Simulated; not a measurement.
# Te on Al(100), hollow start, 2x2 cell: photoemission fingerprints, part 4 of 4

What would XPS and UPS show for Te on Al(100), hollow start, 2x2 cell? Spin–orbit coupling is left out of the bands throughout.

DFT, PBE, plane-wave PAW, default files, scalar-relativistic.

So far, work function, upper face (eV): step 2 (the clean face) 4.27; step 3 (relaxation) 4.19.

### Step 4. Layer-resolved bands, DOS and potential (continued)

Shapes are the site's partial DOS without matrix elements, which overweights lines from ligand s bands. Emission peaks, by row:

| line | energy (eV) | height (%) |
| --- | --- | --- |
| Al K-beta | -11.7 | 8.242 |
| Al K-beta | -5 | 69.85 |
| Al K-beta | -3.75 | 87.65 |
| Al K-beta | -3 | 91.51 |
| Al K-beta | -2.05 | 99.87 |
| Al K-beta | -1.05 | 100 |
| Al K-beta, E along x | -11.7 | 8.296 |
| Al K-beta, E along x | -4.95 | 74.76 |
| Al K-beta, E along x | -3.75 | 89.21 |
| Al K-beta, E along x | -2.35 | 99.72 |
| Al K-beta, E along x | -0.9 | 93.67 |
| Al K-beta, E along y | -11.7 | 8.296 |
| Al K-beta, E along y | -4.95 | 74.76 |
| Al K-beta, E along y | -3.75 | 89.22 |
| Al K-beta, E along y | -2.35 | 99.72 |
| Al K-beta, E along y | -0.9 | 93.67 |
| Al K-beta, E along z | -11.7 | 8.129 |
| Al K-beta, E along z | -7.8 | 46.23 |
| Al K-beta, E along z | -5.8 | 63.31 |
| Al K-beta, E along z | -3.75 | 84.48 |
| Al K-beta, E along z | -3.05 | 84.25 |
| Al K-beta, E along z | -1.95 | 106.5 |
| Al K-beta, E along z | -1.1 | 113.9 |
| Al L2,3 | -7.3 | 62.86 |
| Al L2,3 | -6.3 | 77.44 |
| Al L2,3 | -5.75 | 78.66 |
| Al L2,3 | -5.05 | 86.63 |
| Al L2,3 | -3.85 | 92.04 |
| Al L2,3 | -3 | 94.89 |
| Al L2,3 | -2.05 | 83.57 |
| Al L2,3 | -1.1 | 100 |

The spectra weight each projected shell by its atomic cross section (Dirac–Hartree–Slater) and angular factor, for linear light with the analyser at 0° from the polarisation. Broadening, on top of any smearing of the DOS itself: a Gaussian of 0.6 eV and a Lorentzian of 0.05 eV plus 0.03 times the binding energy (full widths), Fermi edge at 300 K. Each atom is damped by exp[−depth/(λ cos θ)], θ = 60° from the normal, λ from the universal curve. Curves are cut 10 eV under the photon energy, above any shell that the free atom's threshold puts out of reach, or at the lower edge of the window: 11.2 eV at 21.2 eV, 13.8 eV at 40.8 eV, 13.8 eV at 60 eV, 13.8 eV at 1486.7 eV and 13.8 eV at 9251.7 eV. Dipole terms alone, which is rough above 3 keV; no background, satellites or final-state effects.

Share of each shell in the spectrum's area (%), by photon energy:

| shell | 21.2 eV | 40.8 eV | 60 eV | 1486.7 eV | 9251.7 eV |
| --- | --- | --- | --- | --- | --- |
| Te 5s | 0.1 | 6.2 | 12.1 | 17.6 | 35.9 |
| Te 5p | 81.0 | 35.5 | 10.6 | 28.2 | 26.7 |
| Al 3s | 15.4 | 30.7 | 34.3 | 47.0 | 36.8 |
| Al 3p | 3.6 | 27.6 | 42.9 | 7.1 | 0.6 |

Cross sections used, in Mb an electron:

| shell | 21.2 eV | 40.8 eV | 60 eV | 1486.7 eV | 9251.7 eV |
| --- | --- | --- | --- | --- | --- |
| Te 5s | 0.034 | 0.053 | 0.061 | 8.4e-4 | 2.5e-5 |
| Te 5p | 1.4 | 0.15 | 0.050 | 6.2e-4 | 9.8e-6 |
| Al 3s | 0.15 | 0.15 | 0.11 | 3.5e-4 | 2.9e-6 |
| Al 3p | 0.070 | 0.10 | 0.084 | 4.0e-5 | 5.9e-8 |

Regions along c: top from 14.6 to 21.5 Å, middle from 10.3 to 14.6 Å, bottom from 3.5 to 10.3 Å.

States with weight above 0.08 nearest the zero at M of the zone, within the window kept, -8.0 to 3.2 eV (levels that the program groups as degenerate share a row):

| E (eV) | weight, total | weight, top | weight, middle | weight, bottom |
| --- | --- | --- | --- | --- |
| -1.26 | 0.97 | 0.08 | 0.69 | 0.20 |
| -0.80 | 0.28 | 0.14 | 0.08 | 0.06 |
| -0.64 | 0.99 | 0.20 | 0.35 | 0.43 |
| -0.40 | 1.67 | 0.45 | 0.63 | 0.59 |
| -0.08 | 0.81 | 0.14 | 0.25 | 0.41 |
| 0.58 | 0.23 | 0.07 | 0.09 | 0.07 |
| 0.58 | 0.23 | 0.08 | 0.09 | 0.07 |
| 0.81 | 0.61 | 0.14 | 0.20 | 0.26 |
| 0.99 | 0.28 | 0.08 | 0.10 | 0.10 |
| 1.06 | 0.98 | 0.40 | 0.34 | 0.25 |

States with weight above 0.08 nearest the zero at Γ of the zone, within the window kept, -8.0 to 3.2 eV (levels that the program groups as degenerate share a row):

| E (eV) | weight, total | weight, top | weight, middle | weight, bottom |
| --- | --- | --- | --- | --- |
| -4.25 | 0.11 | 0.07 | 0.02 | 0.02 |
| -4.01 | 0.85 | 0.21 | 0.27 | 0.38 |
| -2.58 | 0.29 | 0.11 | 0.07 | 0.11 |
| -2.11 | 0.70 | 0.18 | 0.23 | 0.29 |
| -0.80 | 0.16 | 0.10 | 0.03 | 0.02 |
| 0.81 | 0.19 | 0.04 | 0.06 | 0.09 |
| 0.99 | 0.69 | 0.17 | 0.20 | 0.31 |
| 1.74 | 0.12 | 0.09 | 0.01 | 0.02 |
| 3.11 | 0.19 | 0.04 | 0.04 | 0.10 |
| 3.18 | 0.78 | 0.20 | 0.14 | 0.38 |

States with weight above 0.08 nearest the zero at X of the zone, within the window kept, -8.0 to 3.2 eV (levels that the program groups as degenerate share a row):

| E (eV) | weight, total | weight, top | weight, middle | weight, bottom |
| --- | --- | --- | --- | --- |
| -1.93 | 0.29 | 0.07 | 0.11 | 0.12 |
| -1.49 | 0.53 | 0.16 | 0.17 | 0.20 |
| -0.80 | 0.28 | 0.08 | 0.10 | 0.10 |
| -0.40 | 0.16 | 0.05 | 0.05 | 0.06 |
| -0.08 | 0.09 | 0.03 | 0.03 | 0.03 |
| 0.58 | 0.74 | 0.13 | 0.20 | 0.40 |
| 0.58 | 0.50 | 0.15 | 0.15 | 0.20 |
| 0.81 | 0.10 | 0.03 | 0.03 | 0.04 |
| 1.44 | 0.25 | 0.07 | 0.07 | 0.11 |
| 1.74 | 0.39 | 0.05 | 0.11 | 0.23 |

The largest force component on a free atom is 0.089 eV/Å, so the geometry isn't quite at rest for these settings. At the Fermi level the DOS is 10.14 states/eV a cell, and on the broadened curves Al 3p holds 64 % of the total there.

### Step 5. Z+1 stand-in on atom 3

System of this step: Al19SiTe. The cell holds 21 atoms: 1 Te, 19 Al and 1 Si. Cell: a = 5.713 Å, b = 5.713 Å, c = 24.830 Å, α = 90.0°, β = 90.0°, γ = 90.0°. It derives from Al. Regions: ad, 1 atom (1 Te); L1, 4 atoms (3 Al and 1 Si); L2, 4 atoms (4 Al); L3, 4 atoms (4 Al); rest, 8 atoms (8 Al). Vacuum lies along c.

An atom with a screened core hole acts much like the next element, so total energies with that element on different sites give core-level shifts.

input.yaml

```yaml
crystal:
  lattice:
    - [5.713422792, 0.0, 0.0]
    - [0.0, 5.713422792, 0.0]
    - [0.0, 0.0, 24.83]
  atoms:
    - { symbol: Te, position: [0.2501815472, 0.25, 0.7042953489] }
    - { symbol: Al, position: [-0.0125919118, -0.0125788409, 0.6282815962] }
    - { symbol: Si, position: [0.5126029498, -0.0126171924, 0.6282882307] }
    - { symbol: Al, position: [-0.0125919118, 0.5125788409, 0.6282815962] }
    - { symbol: Al, position: [0.5126029498, 0.5126171924, 0.6282882307] }
    - { symbol: Al, position: [0.249935484, 0.25, 0.5478269693] }
    - { symbol: Al, position: [0.7498613368, 0.25, 0.5484168819] }
    - { symbol: Al, position: [0.2499851734, 0.75, 0.5484170273] }
    - { symbol: Al, position: [0.7500396703, 0.75, 0.5407240277] }
    - { symbol: Al, position: [0.0, 0.0, 0.464760371] }
    - { symbol: Al, position: [0.5, 0.0, 0.464760371] }
    - { symbol: Al, position: [0.0, 0.5, 0.464760371] }
    - { symbol: Al, position: [0.5, 0.5, 0.464760371] }
    - { symbol: Al, position: [0.25, 0.25, 0.383407169] }
    - { symbol: Al, position: [0.75, 0.25, 0.383407169] }
    - { symbol: Al, position: [0.25, 0.75, 0.383407169] }
    - { symbol: Al, position: [0.75, 0.75, 0.383407169] }
    - { symbol: Al, position: [0.0, 0.0, 0.302053967] }
    - { symbol: Al, position: [0.5, 0.0, 0.302053967] }
    - { symbol: Al, position: [0.0, 0.5, 0.302053967] }
    - { symbol: Al, position: [0.5, 0.5, 0.302053967] }
kpoints:
  mp_grid: { grid: [8, 8, 1] }
scf:
  occupations: { method: fermi_dirac, width: 0.05 }
  n_extra_bands: 18
hamiltonian:
  xc: pbe
  pseudopotentials: { kind: paw }
output:
  forces: true
  write_potential: true
  volumetric_format: []
efield:
  axis: 3
  dipole_correction: true
```

Run with:

```
dft run input.yaml --threads 4 --pin off --max-ram 12288MiB --backend cpu --events-out ev --progress --plain --runs-dir out
```

Numbers of over 12 decimals in the logs are rounded to 6 here.

The program printed:

```text
[...]
Crystal: 21 atoms, lattice volume = 810.531 Å³
Basis set: ecut = 420 eV, 15935 PW (Γ), exchange–correlation on 80×80×360 points (8 copies of the dense FFT grid, shifted against one another)
Bands: 57, of which v1, the nominal top of the filled ones, is band 39 counted from 1 (38 counted from 0)
Symmetry: 1 space group operations
[...]
k-points: 34 of 64 (time reversal used)
[...]
SCF iter   1: F=—  HF=-17825.213448 eV  |F-HF|=—  |Δ(HF+E_count)|=         —  Δρ=2.09e-3  dr2=1.56e0  ethr=1.77e-3  p=-0.025 e·Å  D=-5.48e-3 V/Å  ΔV_dip=0.14 eV  dr2_dipole=8.67e-1  V_vac-E_F(+/−)=4.22/4.09 eV  ⟨swp⟩=9.2  Hψ=11226  notcnv=0  defer=62
[...]
SCF iter   7: F=-17825.168943 eV  HF=-17825.168943 eV  |F-HF|=2.67e-8  |Δ(HF+E_count)|=   3.98e-7  Δρ=1.39e-6  dr2=2.37e-8  ethr=1.30e-10  p=0.014 e·Å  D=3.12e-3 V/Å  ΔV_dip=-0.08 eV  dr2_dipole=1.63e-10  V_vac-E_F(+/−)=4.21/4.29 eV  ⟨swp⟩=30.1  Hψ=19197  notcnv=0
SCF 1 converged in 7 iterations: F = -17825.168943 eV  dr2 = 2.37e-8
[...]
SCF converged after 7 iterations
Free energy (F): -17825.168943 eV
[...]
Internal energy: -17825.090186 eV  (E = F + TS)
E sigma→0 (E₀):  -17825.129565 eV
Entropy (-TS):   -0.078757 eV (-3.750 meV/atom)
Fermi energy:    1.326326 eV
Dipole field:    D = 0.003125 V/Å  (p = 0.013999 e·Å, saw-weighted, corrected)
Work function:   Φ+ = 4.2103 eV   Φ− = 4.2878 eV
[...]
--- Forces (eV/Å), atoms counted from 1 ---
  atom   1  Te    -0.17674724     0.17597672    -0.01316840
  atom   2  Al    -0.15379086     0.04379262     0.04643242
  atom   3  Si     0.24370977    -0.24371069    -0.54670840
  atom   4  Al     0.06135203    -0.06123843     0.05517655
  atom   5  Al    -0.04376127     0.15421577     0.04574590
  atom   6  Al     0.03574005    -0.03611801     0.13365233
  atom   7  Al     0.00285080    -0.08828674     0.12569299
  atom   8  Al     0.08877874    -0.00116304     0.12533404
  atom   9  Al    -0.06550189     0.06436069     0.18455784
  atom  10  Al     0.08644138     0.11594483     0.00513891
  atom  11  Al    -0.10956019     0.10922001    -0.04416848
  atom  12  Al     0.13098878    -0.13130346     0.01122064
  atom  13  Al    -0.11591699    -0.08634030     0.00519436
  atom  14  Al     0.00941847    -0.00930307    -0.03512605
  atom  15  Al    -0.00406267    -0.01381773     0.06996955
  atom  16  Al     0.01382087     0.00412243     0.06996024
  atom  17  Al    -0.00442076     0.00434380     0.02387434
  atom  18  Al     0.05939943     0.04298544    -0.07196035
  atom  19  Al    -0.05617401     0.05610324    -0.05124179
  atom  20  Al     0.04034864    -0.04043240    -0.06760188
  atom  21  Al    -0.04291219    -0.05935278    -0.07199829
  max |Σ_I F_I| component: 2.35e-5 eV/Å
--- Band table (eV; the first three rows and the last of 34) ---
  k-point 0: bands = [... 35 lower, 0.0832, 0.4607, 0.5669, 0.7752, 0.8117, 1.2607, 1.6466, 1.8834, ... 14 higher]
  k-point 1: bands = [... 35 lower, 0.3316, 0.6056, 0.7384, 0.8543, 1.1884, 1.3383, 1.6727, 1.7695, ... 14 higher]
  k-point 2: bands = [... 35 lower, 0.3047, 0.9184, 1.1649, 1.4193, 1.5788, 1.8266, 1.9164, 2.1110, ... 14 higher]
  k-point 33: bands = [... 35 lower, 1.2954, 1.5598, 1.6157, 1.7995, 2.0114, 2.0365, 2.1628, 2.3023, ... 14 higher]
```

Run time: 2.5 min. Hardware: 4 threads of AMD EPYC (Zen 3), shared host; peak memory 2 GiB; 8.3 min of CPU time.

This step gave:

```
free energy             : -17825.1689 eV
energy at zero smearing : -17825.1296 eV
smearing term TS        : 0.07876 eV
Fermi energy            : 1.326 eV
symmetry operations     : 1
```

### Step 6. Z+1 stand-in on atom 4

System of this step: Al19SiTe. The cell holds 21 atoms: 1 Te, 19 Al and 1 Si. Its edges and angles: a = 5.713 Å, b = 5.713 Å, c = 24.830 Å, α = 90.0°, β = 90.0°, γ = 90.0°. It derives from Al. Regions: ad, 1 atom (1 Te); L1, 4 atoms (3 Al and 1 Si); L2, 4 atoms (4 Al); L3, 4 atoms (4 Al); rest, 8 atoms (8 Al). Vacuum lies along c.

The same swap on atom 4.

input.yaml: that of step 5 with these lines changed.

```diff
@@ -8,4 +8,4 @@
     - { symbol: Al, position: [-0.0125919118, -0.0125788409, 0.6282815962] }
-    - { symbol: Si, position: [0.5126029498, -0.0126171924, 0.6282882307] }
-    - { symbol: Al, position: [-0.0125919118, 0.5125788409, 0.6282815962] }
+    - { symbol: Al, position: [0.5126029498, -0.0126171924, 0.6282882307] }
+    - { symbol: Si, position: [-0.0125919118, 0.5125788409, 0.6282815962] }
     - { symbol: Al, position: [0.5126029498, 0.5126171924, 0.6282882307] }
```

The program printed:

```text
[...]
Crystal: 21 atoms, lattice volume = 810.531 Å³
Basis set: ecut = 420 eV, 15935 PW (Γ), exchange–correlation on 80×80×360 points (8 copies of the dense FFT grid, shifted against one another)
Bands: 57, of which v1, the nominal top of the filled ones, is band 39 counted from 1 (38 counted from 0)
Symmetry: 1 space group operations
[...]
k-point 0: bands = [... 35 lower, 0.0831, 0.4605, 0.5669, 0.7751, 0.8116, 1.2605, 1.6462, 1.8836, ... 14 higher]
  k-point 1: bands = [... 35 lower, 0.3312, 0.6051, 0.7382, 0.8541, 1.1881, 1.3385, 1.6727, 1.7694, ... 14 higher]
  k-point 2: bands = [... 35 lower, 0.3046, 0.9182, 1.1648, 1.4191, 1.5789, 1.8264, 1.9163, 2.1108, ... 14 higher]
  k-point 33: bands = [... 35 lower, 1.2953, 1.5596, 1.6157, 1.7992, 2.0113, 2.0363, 2.1625, 2.3022, ... 14 higher]
[key lines of the parts left out:]
SCF converged after 7 iterations
Free energy (F): -17825.169364 eV
Fermi energy:    1.326213 eV
Dipole field:    D = 0.003112 V/Å  (p = 0.013942 e·Å, saw-weighted, corrected)
Work function:   Φ+ = 4.2106 eV   Φ− = 4.2878 eV
```

It took 3 min on 4 threads; peak memory 2 GiB.

This step gave:

| Property | Result |
| --- | --- |
| free energy | -17825.1694 eV |
| energy at zero smearing | -17825.1300 eV |
| smearing term TS | 0.07873 eV |

### Step 7. Z+1 stand-in on atom 10

System of this step: Al19SiTe. The cell holds 21 atoms: 1 Te, 19 Al and 1 Si. Cell: a = 5.713 Å, b = 5.713 Å, c = 24.830 Å, α = 90.0°, β = 90.0°, γ = 90.0°. It derives from Al. Regions: ad, 1 atom (1 Te); L1, 4 atoms (4 Al); L2, 4 atoms (4 Al); L3, 4 atoms (1 Si and 3 Al); rest, 8 atoms (8 Al). Vacuum lies along c.

The same swap on atom 10.

input.yaml: that of step 6 with these lines changed.

```diff
@@ -9,3 +9,3 @@
     - { symbol: Al, position: [0.5126029498, -0.0126171924, 0.6282882307] }
-    - { symbol: Si, position: [-0.0125919118, 0.5125788409, 0.6282815962] }
+    - { symbol: Al, position: [-0.0125919118, 0.5125788409, 0.6282815962] }
     - { symbol: Al, position: [0.5126029498, 0.5126171924, 0.6282882307] }
@@ -15,3 +15,3 @@
     - { symbol: Al, position: [0.7500396703, 0.75, 0.5407240277] }
-    - { symbol: Al, position: [0.0, 0.0, 0.464760371] }
+    - { symbol: Si, position: [0.0, 0.0, 0.464760371] }
     - { symbol: Al, position: [0.5, 0.0, 0.464760371] }
```

The program printed:

```text
[...]
Crystal: 21 atoms, lattice volume = 810.531 Å³
Basis set: ecut = 420 eV, 15935 PW (Γ), exchange–correlation on 80×80×360 points (8 copies of the dense FFT grid, shifted against one another)
Bands: 57, of which v1, the nominal top of the filled ones, is band 39 counted from 1 (38 counted from 0)
Symmetry: 1 space group operations
[...]
k-point 0: bands = [... 35 lower, 0.0563, 0.5209, 0.6443, 0.7630, 0.7909, 1.2606, 1.6610, 1.8557, ... 14 higher]
  k-point 1: bands = [... 35 lower, 0.3264, 0.4430, 0.6641, 0.8824, 1.2510, 1.3577, 1.7305, 1.7865, ... 14 higher]
  k-point 2: bands = [... 35 lower, 0.3088, 0.8902, 1.2104, 1.5043, 1.5404, 1.7100, 1.8242, 2.1363, ... 14 higher]
  k-point 33: bands = [... 35 lower, 1.4952, 1.5413, 1.5671, 1.6659, 1.9707, 1.9801, 2.1134, 2.2578, ... 14 higher]
[key lines of the parts left out:]
SCF converged after 7 iterations
Free energy (F): -17825.186933 eV
Fermi energy:    1.356229 eV
Dipole field:    D = 0.003502 V/Å  (p = 0.015688 e·Å, saw-weighted, corrected)
Work function:   Φ+ = 4.1903 eV   Φ− = 4.2772 eV
```

Elapsed: 3 min, on 4 threads; peak memory 2 GiB; 9.7 min of CPU time.

Numbers from this step:

- free energy: -17825.1869 eV
- energy at zero smearing: -17825.1483 eV
- smearing term TS: 0.07722 eV
- Fermi energy: 1.356 eV

### Step 8. Shifts from the Z+1 runs

An atom with a screened core hole acts like the next element, so the difference of two such total energies is the shift between the two sites; positive is more bound. Shifts count from the last listed atom of each element.

| atom | region | replaced by | shell meant | free energy (eV) | shift (eV) |
| --- | --- | --- | --- | --- | --- |
| Al3 | layer 1 | Si | 2p | -17825.169 | +0.02 |
| Al4 | layer 1 | Si | 2p | -17825.169 | +0.02 |
| Al10 | layer 3 | Si | 2p | -17825.187 | +0.00 |

The stand-in's nearest image is 5.7 Å away. The method gives no absolute levels and the same shift for every shell of an atom. Sites with equal energies can be equivalent by symmetry.

### Step 9. Summary of results

| Item | Value |
| --- | --- |
| work function | 4.17 eV (other face 4.28 eV) |
| change from the clean face | -0.10 eV |
| Al core shifts among the listed atoms, from the last listed one | +0.00 to +0.02 eV |

The Fermi level of Te on Al(100), hollow start, 2x2 cell lies 4.17 eV (other face 4.28 eV) below the vacuum, a change of -0.10 eV from the clean face. Only the strongest levels a point were stored, too few to count surface states. After relaxation Te1 stands 1.89 Å above the top layer, bonded to 4 Al atoms at 2.84 Å. The bare lower face differs from the lower face of the clean 1×1 slab by 0.01 eV, a measure of the error from mesh and slab. Core shifts by the Z+1 route: Al +0.00 to +0.02 eV. At 21.2 eV the valence spectrum has its highest listed peaks within 10.8 eV at 1.2 eV (Te 5p), 2.2 eV (Te 5p) and 3.7 eV (Te 5p). At 1486.7 eV the valence spectrum has its highest listed peaks within 13 eV at 1.1 eV (Al 3s), 2.1 eV (mixed, Te 5p leading), 3.1 eV (Te 5p), 3.8 eV (Te 5p) and 11.8 eV (Te 5s). The shell named is the one with most of the intensity, cross sections included, not always the one with most states there. Spin–orbit coupling is left out, which matters for the heavy atoms here. The slab's own atoms span 8.1 Å, so bulk bands appear as a few quantum-well levels, and states of the two faces can mix.

[Logs are printed without paths, hosts, clocks, repeated set-up lines and the standing remarks that a program may print on its own settings, such as how far it seeks lower states.]

[Hosts, paths, dates, database ids (printed as entryN), source tags and the programs' standing remarks are cut or masked in the printed files.]

[Maps of the electrostatic potential energy from the program leave out the sawtooth potential of an applied field or a dipole correction, so their vacuum need not be flat; work functions include it.]
